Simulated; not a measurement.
# One crystal, many levels of theory: MoSO (2H monolayer (Janus))

Wanted: a ladder of band gaps for MoSO (2H monolayer (Janus)), cheapest first.

Program: an electronic-structure code. Level of theory: density functionals, hybrids and G0W0, plane waves, PAW. Results are calculated unless marked as measured.

Report form: the programs' logs are mostly left out.

In doubt: masses and optical values from hybrid runs of this build are listed as unsure (step 8), which bears on the screening that GW takes from such a start.

**1. Set-up**

The cell holds 3 atoms: 1 Mo, 1 O and 1 S. Its edges and angles: a = 3.000 Å, b = 3.000 Å, c = 28.800 Å, α = 90.0°, β = 90.0°, γ = 120.0°. Vacuum lies along c.

The structure was relaxed with PBE. The runs that relaxed it are not among those shown. The Coulomb interaction is cut off across the vacuum.

**2. PBE on the 9×9×1 mesh**

The cheap functional maps the bands first; the places of the edges decide which points the dearer methods must see.

This step: DFT, PBE, plane waves, PAW; PAW set soft_1.

Input file input.yaml:

```yaml
crystal:
  lattice:
    - [3.0000149636, 0.0, 0.0]
    - [-1.5000074818, 2.5980891702, 0.0]
    - [0.0, 0.0, 28.8]
  atoms:
    - { symbol: Mo, position: [0.3333333333, 0.6666666667, 0.5083329186] }
    - { symbol: O, position: [0.6666666667, 0.3333333333, 0.5482210235] }
    - { symbol: S, position: [0.6666666667, 0.3333333333, 0.4517789765] }
  periodic: [true, true, false]
kpoints:
  mp_grid: { grid: [9, 9, 1] }
  band_path:
    path:
      - [0, 0, 0]
      - [0.5, 0, 0]
      - [0.3333333333333, 0.3333333333333, 0]
      - [0, 0, 0]
    npoints: 10
hamiltonian:
  xc: pbe
  pseudopotentials: { kind: paw, paw: { folder: soft_1 } }
scf:
  occupations: { method: fermi_dirac, width: 0.02 }
  n_extra_bands: 5
output:
  eigenvalues: true
  forces: true
  stress: true
  write_density: true
  write_potential: true
  elf: true
  volumetric_format: npy
```

On the command line:

```console
$ dft run input.yaml --threads 4 --pin off --max-ram 17510MiB --backend cpu --events-out ev --progress --plain --runs-dir out
```

It took 4 s on 4 threads of Arm Neoverse V2, shared host; peak memory 0.49 GiB; 12 s of CPU time.

Numbers from this step:

```yaml
filled_bands: 13
gap: 1.088 eV
valence_top_at: Γ
conduction_bottom_at: K
least_direct_gap: 2.041 eV
cell_height: 28.80 Å
thickness_between_outer_atoms: 2.778 Å
ionisation_potential_top_face: 6.680 eV
electron_affinity_top_face: 5.592 eV
```

The gap is indirect, with the least direct gap 0.95 eV higher.

**3. PBE+SOC on the 9×9×1 mesh**

Spin-orbit coupling can split or shift the edges; a non-collinear run measures by how much.

This step: DFT, PBE with spin-orbit coupling, plane waves, PAW; PAW set soft_1.

input.yaml, the sections that differ from step 2:

```yaml
hamiltonian:
  xc: pbe
  pseudopotentials: { kind: paw_fr, paw: { folder: soft_1 } }
scf:
  occupations: { method: fermi_dirac, width: 0.02 }
  n_extra_bands: 10
magnetization:
  noncollinear: true
  spin_orbit: true
output:
  eigenvalues: true
  forces: true
  stress: true
# crystal, kpoints: as in step 2
```

The job ended after 17 s (4 threads; peak memory 1 GiB; 65 s of CPU time).

This step gave:

```
filled bands                    : 26
gap                             : 1.083 eV
valence top at                  : Γ
conduction bottom at            : K
least direct gap                : 2.028 eV
cell height                     : 28.80 Å
thickness between outer atoms   : 2.778 Å
ionisation potential (top face) : 6.678 eV
electron affinity (top face)    : 5.596 eV
```

The gap stands −0.01 eV against PBE.

**4. r2SCAN on the 9×9×1 mesh**

r2SCAN sits between gradient functionals and hybrids in what it does to gaps, at little more than semilocal cost.

This step: DFT, r2SCAN, plane waves, PAW; PAW set soft_1.

input.yaml, the sections that differ from step 3:

```yaml
kpoints:
  mp_grid: { grid: [9, 9, 1] }
  band_path:
    path: [[0.0, 0.0, 0.0], [0.5, 0.0, 0.0], [0.3333333333, 0.3333333333, 0.0]]
    npoints: 1
hamiltonian:
  xc: r2scan
  pseudopotentials: { kind: paw, paw: { folder: soft_1 } }
scf:
  occupations: { method: fixed }
  n_extra_bands: 5
# crystal, output: as in step 3
# magnetization: removed
```

The job ended after 5.8 s (4 threads; peak memory 0.89 GiB).

Numbers from this step:

```
gap                             : 1.180 eV
valence top at                  : Γ
conduction bottom at            : K
least direct gap                : 2.246 eV
ionisation potential (top face) : 6.964 eV
electron affinity (top face)    : 5.784 eV
```

The gap stands +0.09 eV against PBE.

**5. HSE06 on the 6×6×1 mesh**

The screened hybrid is the usual rung above semilocal functionals: a quarter of exact exchange, cut off beyond a few ångström.

This step: DFT, HSE06, plane waves, PAW; PAW set soft_1.

Changes to input.yaml since step 4:

```diff
@@ -11,3 +11,3 @@
 kpoints:
-  mp_grid: { grid: [9, 9, 1] }
+  mp_grid: { grid: [6, 6, 1] }
   band_path:
@@ -16,3 +16,3 @@
 hamiltonian:
-  xc: r2scan
+  xc: hse06
   pseudopotentials: { kind: paw, paw: { folder: soft_1 } }
@@ -21,5 +21,4 @@
   n_extra_bands: 5
+  convergence: { dr2_threshold: 1.0e-10 }
 output:
   eigenvalues: true
-  forces: true
-  stress: true
```

Run time: 32 s. Hardware: 4 threads; peak memory 2.5 GiB; 1.8 min of CPU time.

This step gave:

```yaml
gap: 1.635 eV
valence_top_at: Γ
conduction_bottom_at: K
least_direct_gap: 2.696 eV
ionisation_potential_top_face: 7.419 eV
electron_affinity_top_face: 5.784 eV
```

The gap stands +0.55 eV against PBE.

**6. PBE0 on the 6×6×1 mesh**

PBE0 differs from HSE06 by long-range exchange, so the pair shows what that tail is worth.

This step: DFT, PBE0, plane waves, PAW; PAW set soft_1.

Changes to input.yaml since step 5:

```diff
@@ -16,3 +16,3 @@
 hamiltonian:
-  xc: hse06
+  xc: pbe0
   pseudopotentials: { kind: paw, paw: { folder: soft_1 } }
@@ -21,3 +21,2 @@
   n_extra_bands: 5
-  convergence: { dr2_threshold: 1.0e-10 }
 output:
```

Run time: 28 s. Hardware: 4 threads; peak memory 2.5 GiB; 1.7 min of CPU time.

This step gave:

```yaml
gap: 2.317 eV
valence_top_at: Γ
conduction_bottom_at: K
least_direct_gap: 3.385 eV
ionisation_potential_top_face: 7.784 eV
electron_affinity_top_face: 5.467 eV
```

The gap stands +1.23 eV against PBE.

**7. G0W0@PBE, 6×6×1 mesh, 435 empty bands, screening to 90 eV, PAW set soft_1 files**

G0W0 replaces the xc potential by the self-energy, built once from these orbitals. Only a window of levels is corrected, while the sums run over the empty bands that the input names. This step takes PAW set soft_1 files.

This step: G0W0 on PBE, plane waves, PAW; PAW set soft_1.

Changes to input.yaml since step 6:

```diff
@@ -12,7 +12,4 @@
   mp_grid: { grid: [6, 6, 1] }
-  band_path:
-    path: [[0.0, 0.0, 0.0], [0.5, 0.0, 0.0], [0.3333333333, 0.3333333333, 0.0]]
-    npoints: 1
 hamiltonian:
-  xc: pbe0
+  xc: pbe
   pseudopotentials: { kind: paw, paw: { folder: soft_1 } }
@@ -20,4 +17,8 @@
   occupations: { method: fixed }
-  n_extra_bands: 5
-output:
-  eigenvalues: true
+  convergence: { dr2_threshold: 1.0e-10 }
+gw:
+  n_empty_bands: 435
+  ecut_chi: 90.0
+  qp_bands: [v2, c2]
+  qp_kpoints: band_edges
+  screening: { model: contour_deformation }
```

Wall time 2.7 min (4 threads); peak memory 3.4 GiB.

Numbers from this step:

| Property | Result |
| --- | --- |
| bands summed | 448 |
| plane waves in the screening matrix | 447 |
| G0W0 gap on the mesh | 1.880 eV |
| k of the valence top | 0, 0, 0 |
| k of the conduction bottom | 0.3333, 0.3333, 0 |
| starting gap on the mesh | 1.088 eV |
| least direct G0W0 gap on the computed points | 2.946 eV |

The gap on the mesh goes from 1.09 eV to 1.88 eV, a correction of +0.79 eV. Between the two edge states, bare exchange in place of the xc potential would open the gap by 5.92 eV, and correlation takes back 5.13 eV.

**8. G0W0@HSE06, 6×6×1 mesh, 202 empty bands, screening to 54 eV, PAW set soft_1 files**

One-shot GW remembers its start. Another functional's orbitals and levels show by how much. Bands and cutoff are not those of the step before, so part of the change comes from them.

This step: G0W0 on HSE06, plane waves, PAW; PAW set soft_1.

Changes to input.yaml since step 7:

```diff
@@ -13,3 +13,3 @@
 hamiltonian:
-  xc: pbe
+  xc: hse06
   pseudopotentials: { kind: paw, paw: { folder: soft_1 } }
@@ -17,6 +17,5 @@
   occupations: { method: fixed }
-  convergence: { dr2_threshold: 1.0e-10 }
 gw:
-  n_empty_bands: 435
-  ecut_chi: 90.0
+  n_empty_bands: 202
+  ecut_chi: 54.0
   qp_bands: [v2, c2]
```

It took 2.1 min on 4 threads; peak memory 2.5 GiB.

Numbers from this step:

```yaml
bands_summed: 215
plane_waves_in_the_screening_matrix: 197
g0w0_gap_on_the_mesh: 2.111 eV
k_of_the_valence_top: 0, 0, 0
k_of_the_conduction_bottom: 0.3333, 0.3333, 0
starting_gap_on_the_mesh: 1.635 eV
least_direct_g0w0_gap_on_the_computed_points: 3.221 eV
```

Against the run with 6×6×1 mesh, 435 empty bands, screening to 90 eV, PAW set soft_1 files on PBE, the gap moves by +0.23 eV, while the start moved by +0.55 eV.

**9. The ladder**

Times are wall times on 4 threads of Arm Neoverse V2, shared host, good to a factor of about two. G0W0 rows are gaps on the mesh, lowered by the amount that the mesh misses the start's edges, a rough step that assumes the same correction there, and left as they are where G0W0 moved an edge. Each GW time includes its own self-consistent start, and the row with a band path holds that path's cost.

| level | mesh | empty bands, cutoff | gap (eV) | least direct gap (eV) | time |
| --- | --- | --- | --- | --- | --- |
| PBE | 9×9×1 | - | 1.09 | 2.04 | 4 s |
| PBE+SOC | 9×9×1 | - | 1.08 | 2.03 | 17 s |
| r2SCAN | 9×9×1 | - | 1.18 | 2.25 | 5.8 s |
| HSE06 | 6×6×1 | - | 1.63 | 2.70 | 32 s |
| PBE0 | 6×6×1 | - | 2.32 | 3.39 | 28 s |
| G0W0@PBE | 6×6×1 | 435, 90 eV | 1.88 | - | 2.7 min |
| G0W0@HSE06 | 6×6×1 | 202, 54 eV | 2.11 | - | 2.1 min |

**10. Outcome**

```json
{
 "PBE": "1.09 eV",
 "PBE+SOC": "1.08 eV",
 "r2SCAN": "1.18 eV",
 "HSE06": "1.63 eV",
 "PBE0": "2.32 eV",
 "G0W0@PBE": "1.88 eV (448 bands)",
 "G0W0@HSE06": "2.11 eV (215 bands)",
 "how G0W0 is read": "gap on the mesh, lowered by the amount that the mesh misses the start's edges, a rough step that assumes the same correction there",
 "known limits": "not at the basis limit; coarse mesh for a sheet; no spin-orbit coupling"
}
```

In words: The lowest rung within 0.25 eV of G0W0@PBE is HSE06 (1.63 eV). Of the functionals, HSE06 lies nearest G0W0@PBE (−0.25 eV), at 0.20 times its time. The G0W0 values span 0.23 eV over their starting points, which themselves span 0.55 eV; the highest and lowest are at different counts of bands, so the spread is not like for like. PBE0 lies 0.68 eV above HSE06, from the long-range exchange that HSE06 screens away. Spin-orbit coupling changes the PBE gap by −0.005 eV; only rows marked SOC hold it. The G0W0 rows differ in bands and cutoff, so their differences hold a basis part of either sign. Bands and cutoff are finite, so the gap is not at the basis limit. The miss can reach some tenths of an eV and take either sign; the mesh is an error of its own. The mesh in the plane is coarse for a sheet; gap and any exciton binding can still move on denser ones.

[Paths, hosts, dates, memory and timing lines, banners, echoed tables and standing remarks are left out of the program output.]

[Logs are printed without paths, hosts, clocks, repeated set-up lines and the standing remarks that a program may print on its own settings, such as how far it seeks lower states.]

[Runs of the session that timed out or met a known fault of the program may be left out.]

[Cells called generated may have been cut or substituted from an entry of the Crystallography Open Database or the Materials Project.]

[Hosts, paths, dates, database ids (printed as entryN), source tags and the programs' standing remarks are cut or masked in the printed files.]
